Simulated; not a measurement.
Records of electronic-structure calculations.

```
! title: Graphene on MoSe2: bands of a van der Waals stack
! method: DFT, PBEsol, plane-wave PAW, default files, scalar-relativistic
! program: unnamed code
! settings of one run: cutoff 420 eV, 6×6×1 k-mesh, Fermi-Dirac occupations, smearing width 0.05 eV, photon energies (21.2, 60, 400, 1486.7, 5414.7) eV, gaussian fwhm 0.35 eV, lorentzian fwhm at zero 0.1 eV, lorentzian slope 0.03 eV per eV, sample temperature 300 K, light linear, emission gaussian fwhm 0.2 eV, DOS method Gaussian, spectral half width 0.15 eV, supercell matrix ([3, 1, 0], [-1, 2, 0], [0, 0, 1]), paw, dipole on, PAW set soft 2
! cost: 3 runs, 12 min in all on 4 threads of Arm Neoverse V1, shared host (the runs of this entry)
! notes: The program’s warnings: xc potential rough in thin density.
! least gap of the main run, on its meshes and path: under 0.05 eV or none
! work function, upper face: 4.39 eV
! strongest listed peak within 13 eV of the zero, at 1486.7 eV: 2.4 eV binding, mostly Se 4p
! strongest listed peak within 13 eV of the zero, at 21.2 eV: 5.6 eV binding, led by C 2p
! Mo 4d centre of the filled part: -3.74 eV (5.3 states an atom)
CELL_PARAMETERS angstrom
6.54098 0.00000 0.00000
-3.27049 5.66466 0.00000
0.00000 0.00000 20.57554
ATOMIC_POSITIONS crystal
C 0.19050 0.23816 0.66018
C 0.33333 0.66667 0.66070
C 0.47619 0.09527 0.66051
C 0.61908 0.52381 0.66051
C 0.76184 0.95234 0.66018
C 0.90473 0.38092 0.66051
C 0.04766 0.80950 0.66018
C 0.23816 0.04769 0.66016
C 0.38091 0.47621 0.66060
C 0.52379 0.90470 0.66060
C 0.66667 0.33333 0.66047
C 0.80953 0.76184 0.66016
C 0.95231 0.19047 0.66016
C 0.09530 0.61909 0.66060
Se 0.00000 0.00000 0.49847
Se 0.99982 0.50002 0.49830
Se 0.50020 0.00018 0.49830
Se 0.49998 0.49980 0.49830
Mo 0.16654 0.33322 0.41789
Mo 0.16668 0.83346 0.41789
Mo 0.66667 0.33333 0.41780
Mo 0.66678 0.83332 0.41789
Se 0.00000 0.00000 0.33730
Se 0.00011 0.50012 0.33729
Se 0.50001 0.99989 0.33729
Se 0.49988 0.49999 0.33729
```

[Logs are printed without paths, hosts, clocks, repeated set-up lines and the standing remarks that a program may print on its own settings, such as how far it seeks lower states.]

[Hosts, paths, dates, database ids (printed as entryN), source tags and the programs' standing remarks are cut or masked in the printed files.]

[Maps of the electrostatic potential energy from the program leave out the sawtooth potential of an applied field or a dipole correction, so their vacuum need not be flat; work functions include it.]
